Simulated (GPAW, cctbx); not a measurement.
# Sc2C: what bonding does to one electron reflection, worked out

Sc2C, P-3m1 (no. 164), a = 3.3268 Å, b = 3.3268 Å, c = 5.6633 Å, α = 90.00°, β = 90.00°, γ = 120.00°.

```csv
atom,mult.,x,y,z
Sc1,2,1/3,2/3,0.2158
C1,1,0,0,0
```

The structure was built from the CdI2 structure type, with a starting volume within about 10 % of a database entry's, and then relaxed; it need not be the stable form.

A DFT run (GPAW, PBE, 550 eV, 8×8×4 k-points (along the axes of the calculation cell), Fermi–Dirac width 0.1 eV) gives the static X-ray structure factor of 001 as 13.741 e for the conventional cell; superposed free atoms give 13.287 e. **Problem.** Find the Fourier component V of the crystal potential and the two-beam extinction distance at 120 kV in both cases, then the holographic phase shift per nanometre.

### 1. Geometry

The cell volume is Ω = 54.28 Å³ and d(001) = 5.6633 Å, so g = 1/d = 0.1766 Å⁻¹.

### 2. The nuclei

Electrons feel nuclei as well as electrons, so the nuclear charges are summed with the same phases.

Phase sums Σ exp(2πi h·x), turned so that the total is real and positive: Sc +0.426, C +1.000. Then F_Z = 21 × (+0.426) + 6 × (+1.000) = 14.95 e. The electron term has the same sign for this reflection.

### 3. Mott–Bethe

Poisson's equation, term by term, gives V = (e/4πε₀)(F_Z − F)/(πΩg²), with e/4πε₀ = 14.3996 V Å.

The prefactor is 14.3996 × 5.6633²/(π × 54.28) = 2.70829 V per electron. Free atoms: (14.95 − 13.287) × 2.70829 = 4.491 V. Crystal: (14.95 − 13.741) × 2.70829 = 3.262 V. F changes by +3.42 % and V by -27.4 %: the same 0.45 e is measured against F_Z − F = 1.7 e in place of F = 13.3 e.

### 4. Extinction distance

In the two-beam case ξ = 1/(λU) with U = 2γm₀eV/h², that is ξ = 150.41 V Å²/(γλV).

At 120 kV, λ = 0.03349 Å and γ = 1.2348. Free atoms: ξ = 810 Å. Crystal: ξ = 1115 Å. The thickness fringes go as sin²(πt/ξ), so the two patterns slip by a quarter of a period when t|1/ξ₁ − 1/ξ₀| = 1/4, at t ≈ 74 nm. Thermal motion, absorption and many-beam coupling, left out here, change a real pattern.

### 5. Phase shift

A slab run (normal [001], unrelaxed) gives a mean inner potential of 14.26 V; free atoms give 17.85 V. The phase shift is φ = C_E V₀ t, with C_E = (2π/λE)(E + m₀c²)/(E + 2m₀c²).

C_E = 8.638 × 10⁻³ rad/(V nm). The shift is 0.1232 rad/nm in the crystal and 0.1542 rad/nm for free atoms. A sample 50 nm thick gives φ = 6.16 rad; read with the free-atom value it would seem 40.0 nm thick.

### 6. Answer

V(001) is 3.26 V against 4.49 V, and ξ is 1115 against 810 Å. The phase shift is 0.123 rad/nm, and free atoms would misjudge a thickness by -20 %. Limits: static atoms, two beams.

Measured cost of this study's runs, whether or not they are used above (Sc2C), on shared hosts:

| program | run | level | atoms | k-mesh | cutoff | hardware | wall time |
| --- | --- | --- | --- | --- | --- | --- | --- |
| GPAW | relaxation | PBE | 3 | 7×7×4 | 670 eV | 4 MPI ranks of Arm Neoverse V1 | 71 s |
| GPAW | SCF and density | PBE | 3 | 8×8×4 | 550 eV | 4 MPI ranks of Arm Neoverse V1 | 11 s |
| cctbx | structure factors | – | – | – | – | 1 thread of Arm Neoverse V1 | 0.29 s |
| GPAW | slab of the crystal | PBE | – | 5×3×1 | 550 eV | 4 MPI ranks of Arm Neoverse V1 | 2.2 min |

Each time is that of one step. Some steps read the files of earlier runs, which need not all be listed here.

[Outputs are excerpts: Python notices, other lines and further rows are left out; steps that failed or that the build refused (PBEsol, TPSS) are not shown.]

[Logs are printed without paths, hosts, clocks, repeated set-up lines and the standing remarks that a program may print on its own settings, such as how far it seeks lower states.]
